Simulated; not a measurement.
# As chain started as a strip of triangles: period, moment and channels by functional, part 3 of 4

How many channels does the As chain started as a strip of triangles carry, and how sure is the answer?

DFT PBE, plane waves, PAW; relaxation of a chain's period (the session's first sound run).

So far, conductance of the lead as this run defines it (G₀): step 3 (the perfect wire, level PBE, k-mesh 1×1×31) 5.00; step 5 (RPBE, another cell) 5.00.

## 6. Relaxation of atoms and period

This step: DFT PBEsol, plane waves, PAW; relaxation of a chain's period.

The relaxation is repeated under another functional. PBEsol weakens PBE's gradient terms and usually lands between LDA and PBE.

input.yaml reads:

```yaml
crystal:
  lattice:
    - [9.0, 0.0, 0.0]
    - [0.0, 7.5, 0.0]
    - [0.0, 0.0, 2.32883]
  atoms:
    - { symbol: As, position: [0.389462222, 0.5, 0.0], spin: 0.3 }
    - { symbol: As, position: [0.610537778, 0.5, 0.5], spin: 0.3 }
magnetization:
  spin_polarized: true
kpoints:
  mp_grid: { grid: [1, 1, 35] }
scf:
  occupations: { method: fermi_dirac, width: 0.05 }
hamiltonian:
  xc: pbesol
relax:
  cell: { fix: [a, b, alpha, beta, gamma] }
  max_steps: 60
```

On the command line:

```
dft run input.yaml --threads 4 --pin off --max-ram 8192MiB --backend cpu --events-out ev --progress --plain --runs-dir out
```

Numbers of over 12 decimals in the logs are rounded to 6 here.

The program printed:

```text
[...]
Crystal: 2 atoms, lattice volume = 157.196 Å³
Basis set: ecut = 420 eV, 3033 PW (Γ), exchange–correlation on 128×108×32 points (8 copies of the dense FFT grid, shifted against one another)
Bands: 20, of which v1, the nominal top of the filled ones, is band 15 counted from 1 (14 counted from 0)
Symmetry: 8 space group operations
[...]
0.000000       0.210456      -0.000000
       -0.000000      -0.000000       0.031110
  P = ⅓ Tr σ = 0.0321 GPa (0.321 kbar)
--- Relaxed structure (7 steps of the walk, 7 accepted, 1 SCFs on fresh bases) ---
[...]
cell:  # Å, volume = 172.5982 Å³
    - [9.0, 0, 0]
    - [0, 7.5, 0]
    - [0, 0, 2.557011]
  atoms:
    - { symbol: As, position: [0.375693, 0.5, 0] }
    - { symbol: As, position: [0.624307, 0.5, 0.5] }
[key lines of the parts left out:]
SCF converged after 6 iterations
Magnetization: -0.0000 μB (15.0000 up, 15.0000 down)
Free energy (F): -9624.110189 eV
Fermi energy:    -0.889167 eV
```

Wall time 16 s (4 threads of Arm Neoverse V1, shared host); peak memory 0.44 GiB; 61 s of CPU time.

Step by step:

```
step  energy less that of the first step (eV)  largest force component (eV/Å)  pressure (GPa)  volume (Å³)
   1                                   0.0000                          4.1099            7.27       157.20
   2                                  -0.8234                          1.1792            2.43       164.87
   3                                  -0.9579                          0.2701            0.82       169.32
   4                                  -0.9617                          0.1795           -0.29       175.68
   5                                  -0.9787                          0.0603            0.04       172.78
   6                                  -0.9789                          0.0143            0.02       172.55
   7                                  -0.9789                          0.0008            0.02       172.60
  8*                                  -0.9804                          0.0009            0.03       172.60
```

Relaxation steps marked * repeat the geometry before them on a plane-wave basis chosen anew for their cell, so energy and pressure can jump there.

The run keeps the 8 symmetry operations that it works with, so distortions that break them were not tested.

```csv
cell as run,before,after,change
c (Å),2.329,2.557,+9.8 %
```

The atoms that moved most (Å, along periodic axes as changes of fractional coordinates times the final cell, across vacuum about the mean position):

| atom | dx | dy | dz | length |
| --- | --- | --- | --- | --- |
| As1 | -0.124 | 0.000 | 0.000 | 0.124 |
| As2 | 0.124 | 0.000 | 0.000 | 0.124 |

Final coordinates:

```cif
data_structure
_symmetry_space_group_name_H-M 'P 1'
_symmetry_Int_Tables_number 1
_cell_length_a 9.0000
_cell_length_b 7.5000
_cell_length_c 2.5570
_cell_angle_alpha 90.000
_cell_angle_beta 90.000
_cell_angle_gamma 90.000
_cell_volume 172.60
loop_
_atom_site_label
_atom_site_type_symbol
_atom_site_fract_x
_atom_site_fract_y
_atom_site_fract_z
_atom_site_occupancy
As1 As 0.37569 0.50000 0.00000 1
As2 As 0.62431 0.50000 0.50000 1
```

The cell's length comes to 2.557 Å, -1.1 % against the first run, with no moment.

The cell grew by 9.8 % in its periodic edges. From the first step to the last the energy fell by 0.980 eV, across changes of basis, and the largest move was 0.12 Å (As1 and 1 other atom alike).

## 7. The wire at its relaxed period, level PBEsol, k-mesh 1×1×32

This step: DFT PBEsol, plane waves, PAW; channels and complex bands of a perfect chain.

The channels are counted again under PBEsol, at the period that it gave.

input.yaml reads:

```yaml
crystal:
  lattice:
    - [9.0, 0.0, 0.0]
    - [0.0, 7.5, 0.0]
    - [0.0, 0.0, 2.5570108932]
  atoms:
    - { symbol: As, position: [0.375692918, 0.5, 0.0] }
    - { symbol: As, position: [0.624307082, 0.5, 0.5] }
kpoints:
  mp_grid: { grid: [1, 1, 32] }
  band_path: { path: ["Γ", Z], npoints: 60 }
scf:
  occupations: { method: fermi_dirac, width: 0.05 }
hamiltonian:
  xc: pbesol
output:
  transmission:
    e_range: [-2, 2]
    de: 0.035
    kmesh: [1, 1]
    reduced_basis: true
    leads: [[0, 0]]
  dos: { projected: true, e_range: [-6, 4] }
```

The program printed:

```text
[...]
Crystal: 2 atoms, lattice volume = 172.598 Å³
Basis set: ecut = 420 eV, 3383 PW (Γ)
Bands: 19, of which v1, the nominal top of the filled ones, is band 15 counted from 1 (14 counted from 0)
Symmetry: 8 space group operations
[...]
k-points: 17 of 32
[...]
k-point 16: bands = [... 11 lower, -9.6495, -5.6030, -5.6030, 0.2102, 0.2102, 0.5203, 0.5203, 5.9798]
--- Transmission ---
  basis      : 595 plane waves across, 4 finite elements along
  points     : 1, standing for a mesh of 1 x 1
[...]
crystal 0  : As2, at the sites [0, 0], period 2.5570 Å: whole cells are its period
[...]
filled         : 29.1 meV under the level at which it is neutral
    channels       : 5.000000e0 a spin
[...]
[key lines of the parts left out:]
SCF converged after 7 iterations
Free energy (F): -9624.099463 eV
Fermi energy:    -0.909504 eV
```

Wall time 23 s (4 threads); peak memory 0.68 GiB.

Open channels of the lead, one spin against energy, zero at the Fermi level:

energy (eV), open channels of the lead, one spin and a bar from the least value:
```
   -2.000       4.00 ####################
   -1.790       2.00 
   -1.615       2.00 
   -1.405       2.00 
   -1.195       2.00 
   -0.985       2.00 
   -0.810       3.00 ##########
   -0.600       3.00 ##########
   -0.390       3.00 ##########
   -0.215       5.00 ##############################
   -0.005       5.00 ##############################
    0.205       5.00 ##############################
    0.415       5.00 ##############################
    0.590       5.00 ##############################
    0.800       5.00 ##############################
    1.010       5.00 ##############################
    1.185       5.00 ##############################
    1.395       5.00 ##############################
    1.605       3.00 ##########
    1.815       3.00 ##########
```

At the computed energy nearest the Fermi level there are 5 channels a spin, and the thermal average gives 5.00 G₀.

## 8. Relaxation of atoms and period

This step: DFT LDA, plane waves, PAW; relaxation of a chain's period.

The relaxation is repeated under another functional. LDA has no gradient terms and tends to overbind, so it marks the short end of the likely bond lengths.

input.yaml reads:

```yaml
crystal:
  lattice:
    - [9.0, 0.0, 0.0]
    - [0.0, 7.5, 0.0]
    - [0.0, 0.0, 2.32883]
  atoms:
    - { symbol: As, position: [0.389462222, 0.5, 0.0], spin: 0.3 }
    - { symbol: As, position: [0.610537778, 0.5, 0.5], spin: 0.3 }
magnetization:
  spin_polarized: true
kpoints:
  mp_grid: { grid: [1, 1, 35] }
scf:
  occupations: { method: fermi_dirac, width: 0.05 }
hamiltonian:
  xc: lda
relax:
  cell: { fix: [a, b, alpha, beta, gamma] }
  max_steps: 60
```

The program printed:

```text
[...]
Crystal: 2 atoms, lattice volume = 157.196 Å³
Basis set: ecut = 420 eV, 3033 PW (Γ)
Bands: 20, of which v1, the nominal top of the filled ones, is band 15 counted from 1 (14 counted from 0)
Symmetry: 8 space group operations
[...]
k-points: 18 of 35
[...]
Starting moments: Σ|m| = 0.6 μB on 2 of 2 sites
[...]
0.000000       0.213089       0.000000
       -0.000000       0.000000      -0.000347
  P = ⅓ Tr σ = 0.0213 GPa (0.213 kbar)
--- Relaxed structure (5 steps of the walk, 5 accepted, 1 SCFs on fresh bases) ---
[...]
cell:  # Å, volume = 171.5397 Å³
    - [9.0, 0, 0]
    - [0, 7.5, 0]
    - [0, 0, 2.541328]
  atoms:
    - { symbol: As, position: [0.376434, 0.5, 0] }
    - { symbol: As, position: [0.623566, 0.5, 0.500000] }
[key lines of the parts left out:]
SCF converged after 6 iterations
Magnetization: 0.0000 μB (15.0000 up, 15.0000 down)
Free energy (F): -9545.207752 eV
Fermi energy:    -1.022215 eV
```

It took 11 s on 4 threads; peak memory 0.41 GiB; 41 s of CPU time.

Relaxation path:

| step | energy less that of the first step (eV) | largest force component (eV/Å) | pressure (GPa) | volume (Å³) |
| --- | --- | --- | --- | --- |
| 1 | 0.0000 | 3.8094 | 6.80 | 157.20 |
| 2 | -0.7363 | 1.0452 | 2.22 | 164.87 |
| 3 | -0.8500 | 0.2996 | 0.69 | 169.27 |
| 4 | -0.8619 | 0.0165 | -0.15 | 172.32 |
| 5 | -0.8631 | 0.0019 | 0.01 | 171.54 |
| 6* | -0.8646 | 0.0018 | 0.02 | 171.54 |

Relaxation steps marked * repeat the geometry before them on a plane-wave basis chosen anew for their cell, so energy and pressure can jump there.

The run keeps the 8 symmetry operations that it works with, so distortions that break them were not tested.

```csv
cell as run,before,after,change
c (Å),2.329,2.541,+9.1 %
```

The atoms that moved most (Å, along periodic axes as changes of fractional coordinates times the final cell, across vacuum about the mean position):

| atom | dx | dy | dz | length |
| --- | --- | --- | --- | --- |
| As1 | -0.117 | 0.000 | 0.000 | 0.117 |
| As2 | 0.117 | 0.000 | 0.000 | 0.117 |

Final coordinates:

```
As
1.0
     9.00000    0.00000    0.00000
     0.00000    7.50000    0.00000
     0.00000    0.00000    2.54133
As
2
Cartesian
  3.3879 3.7500 0.0000
  5.6121 3.7500 1.2707
```

The cell's length comes to 2.541 Å, -1.7 % against the first run, with no moment.

The cell grew by 9.1 % in its periodic edges. From the first step to the last the energy fell by 0.865 eV, across changes of basis, and the largest move was 0.12 Å (As1 and 1 other atom alike).

## 9. The wire at its relaxed period, level LDA, k-mesh 1×1×32

This step: DFT LDA, plane waves, PAW; channels and complex bands of a perfect chain.

The channels are counted again under LDA, at the period that it gave.

input.yaml reads:

```yaml
crystal:
  lattice:
    - [9.0, 0.0, 0.0]
    - [0.0, 7.5, 0.0]
    - [0.0, 0.0, 2.5413282007]
  atoms:
    - { symbol: As, position: [0.376434484, 0.5, 0.0] }
    - { symbol: As, position: [0.623565516, 0.5, 0.5] }
kpoints:
  mp_grid: { grid: [1, 1, 32] }
  band_path: { path: ["Γ", Z], npoints: 60 }
scf:
  occupations: { method: fermi_dirac, width: 0.05 }
hamiltonian:
  xc: lda
output:
  transmission:
    e_range: [-2, 2]
    de: 0.035
    kmesh: [1, 1]
    reduced_basis: true
    leads: [[0, 0]]
  dos: { projected: true, e_range: [-6, 4] }
```

The program printed:

```text
[...]
Crystal: 2 atoms, lattice volume = 171.540 Å³
Basis set: ecut = 420 eV, 3367 PW (Γ)
Bands: 19, of which v1, the nominal top of the filled ones, is band 15 counted from 1 (14 counted from 0)
Symmetry: 8 space group operations
[...]
k-points: 17 of 32
[...]
k-point 16: bands = [... 11 lower, -9.8516, -5.7717, -5.7717, 0.0956, 0.0956, 0.4057, 0.4057, 5.8890]
--- Transmission ---
  basis      : 595 plane waves across, 4 finite elements along
  points     : 1, standing for a mesh of 1 x 1
[...]
crystal 0  : As2, at the sites [0, 0], period 2.5413 Å: whole cells are its period
[...]
filled         : 27.5 meV under the level at which it is neutral
    channels       : 5.000000e0 a spin
[...]
[key lines of the parts left out:]
SCF converged after 6 iterations
Free energy (F): -9545.197182 eV
Fermi energy:    -1.040550 eV
```

Wall time 23 s (4 threads); peak memory 0.69 GiB.

At the computed energy nearest the Fermi level there are 5 channels a spin, and the thermal average gives 5.00 G₀.

## 10. The series together

Times are for 4 threads of Arm Neoverse V1, shared host. The series side by side:

```csv
no.,level,conductance of the lead as this run defines it (G₀),time,memory (GiB)
1,PBE,5.000,25 s,0.73
2,RPBE,5.000,25 s,0.7
3,PBEsol,5.000,23 s,0.68
4,LDA,5.000,23 s,0.69
```

The runs together. Open channels of the lead against energy, zero at the Fermi level:

```
energy (eV)  PBE  RPBE  PBEsol  LDA
     -2.000    4     4       4    4
     -1.790    2     2       2    2
     -1.615    2     2       2    2
     -1.405    2     2       2    2
     -1.195    2     2       2    2
     -0.985    2     2       2    2
     -0.810    3     3       3    3
     -0.600    3     3       3    3
     -0.390    5     5       3    3
     -0.215    5     5       5    5
     -0.005    5     5       5    5
      0.205    5     5       5    5
      0.415    5     5       5    5
      0.590    5     5       5    5
      0.800    5     5       5    5
      1.010    5     5       5    5
      1.185    5     5       5    5
      1.395    5     3       5    5
      1.605    3     3       3    3
      1.815    3     3       3    3
```

## 11. The relaxed wire, cutoff 1142.88 eV

This step: DFT PBE, plane waves, norm-conserving; relaxation of a chain's period.

The same functional on other atomic datasets tests how far the result hangs on the treatment of the cores. Against the first PBE run of this kind, the cutoff is 1142.88 eV against 420.

input.yaml reads:

```yaml
crystal:
  lattice:
    - [9.0, 0.0, 0.0]
    - [0.0, 7.5, 0.0]
    - [0.0, 0.0, 2.32883]
  atoms:
    - { symbol: As, position: [0.389462222, 0.5, 0.0], spin: 0.3 }
    - { symbol: As, position: [0.610537778, 0.5, 0.5], spin: 0.3 }
magnetization:
  spin_polarized: true
kpoints:
  mp_grid: { grid: [1, 1, 35] }
scf:
  occupations: { method: fermi_dirac, width: 0.05 }
hamiltonian:
  xc: pbe
  pseudopotentials: { kind: nc, accuracy: standard }
relax:
  cell: { fix: [a, b, alpha, beta, gamma] }
  max_steps: 60
```

The program printed:

```text
[...]
Crystal: 2 atoms, lattice volume = 157.196 Å³
Basis set: ecut = 1142.878222 eV, 13853 PW (Γ), exchange–correlation on 200×180×54 points (8 copies of the dense FFT grid, shifted against one another)
Bands: 20, of which v1, the nominal top of the filled ones, is band 15 counted from 1 (14 counted from 0)
Symmetry: 8 space group operations
[...]
0.000000       0.223315       0.000000
       -0.000000       0.000000       0.027740
  P = ⅓ Tr σ = 0.0328 GPa (0.328 kbar)
--- Relaxed structure (15 steps of the walk, 14 accepted, 2 SCFs on fresh bases) ---
[...]
cell:  # Å, volume = 174.5775 Å³
    - [9.0, 0, 0]
    - [0, 7.5, 0]
    - [0, 0, 2.586334]
  atoms:
    - { symbol: As, position: [0.374251, 0.5, 0] }
    - { symbol: As, position: [0.625749, 0.5, 0.5] }
[key lines of the parts left out:]
SCF converged after 5 iterations
Magnetization: -0.0000 μB (15.0000 up, 15.0000 down)
Free energy (F): -5770.773756 eV
Fermi energy:    -0.823947 eV
```

It took 1.9 min on 4 threads; peak memory 1 GiB; 7.3 min of CPU time.

The cell's length comes to 2.586 Å, +0.0 % against the first run, with no moment.

## 12. Relaxing the period

This step: DFT PBE, plane waves, PAW; relaxation of a chain's period.

No moment formed, so a run without spin should agree; this checks it and saves time.

input.yaml, the sections that differ from step 11:

```yaml
crystal:
  lattice:
    - [9.0, 0.0, 0.0]
    - [0.0, 7.5, 0.0]
    - [0.0, 0.0, 2.32883]
  atoms:
    - { symbol: As, position: [0.389462222, 0.5, 0.0] }
    - { symbol: As, position: [0.610537778, 0.5, 0.5] }
hamiltonian:
  xc: pbe
# kpoints, scf, relax: as in step 11
# magnetization: removed
```

The program printed:

```text
[...]
Crystal: 2 atoms, lattice volume = 157.196 Å³
Basis set: ecut = 420 eV, 3033 PW (Γ), exchange–correlation on 128×108×32 points (8 copies of the dense FFT grid, shifted against one another)
Bands: 19, of which v1, the nominal top of the filled ones, is band 15 counted from 1 (14 counted from 0)
Symmetry: 8 space group operations
[...]
k-points: 18 of 35
[...]
-0.155161      -0.000000       0.000000
       -0.000000       0.222993       0.000000
        0.000000       0.000000       0.002200
  P = ⅓ Tr σ = 0.0233 GPa (0.233 kbar)
--- Relaxed structure (7 steps of the walk, 7 accepted, 2 SCFs on fresh bases) ---
[...]
cell:  # Å, volume = 174.5739 Å³
    - [9.0, 0, 0]
    - [0, 7.5, 0]
    - [0, 0, 2.586280]
  atoms:
    - { symbol: As, position: [0.374393, 0.5, 0] }
    - { symbol: As, position: [0.625607, 0.5, 0.5] }
[key lines of the parts left out:]
SCF converged after 4 iterations
Free energy (F): -9710.601840 eV
Fermi energy:    -0.887162 eV
```

It took 7.4 s on 4 threads; peak memory 0.38 GiB; 27 s of CPU time.

The cell's length comes to 2.586 Å, +0.0 % against the first run, with spin left out.

## 13. The series together

Times are for 4 threads of Arm Neoverse V1, shared host. Results by setting:

```csv
no.,level,cell length along the wire (Å),time,memory (GiB)
1,PBE,2.586,18 s,0.45
2,RPBE,2.602,17 s,0.44
3,PBEsol,2.557,16 s,0.44
4,LDA,2.541,11 s,0.41
5,"PBE, NC files",2.586,1.9 min,1
6,"PBE, no spin",2.586,7.4 s,0.38
```

(Part 3 of 4 ends here.)

[Logs are printed without paths, hosts, clocks, repeated set-up lines and the standing remarks that a program may print on its own settings, such as how far it seeks lower states.]

[Hosts, paths, dates, database ids (printed as entryN), source tags and the programs' standing remarks are cut or masked in the printed files.]
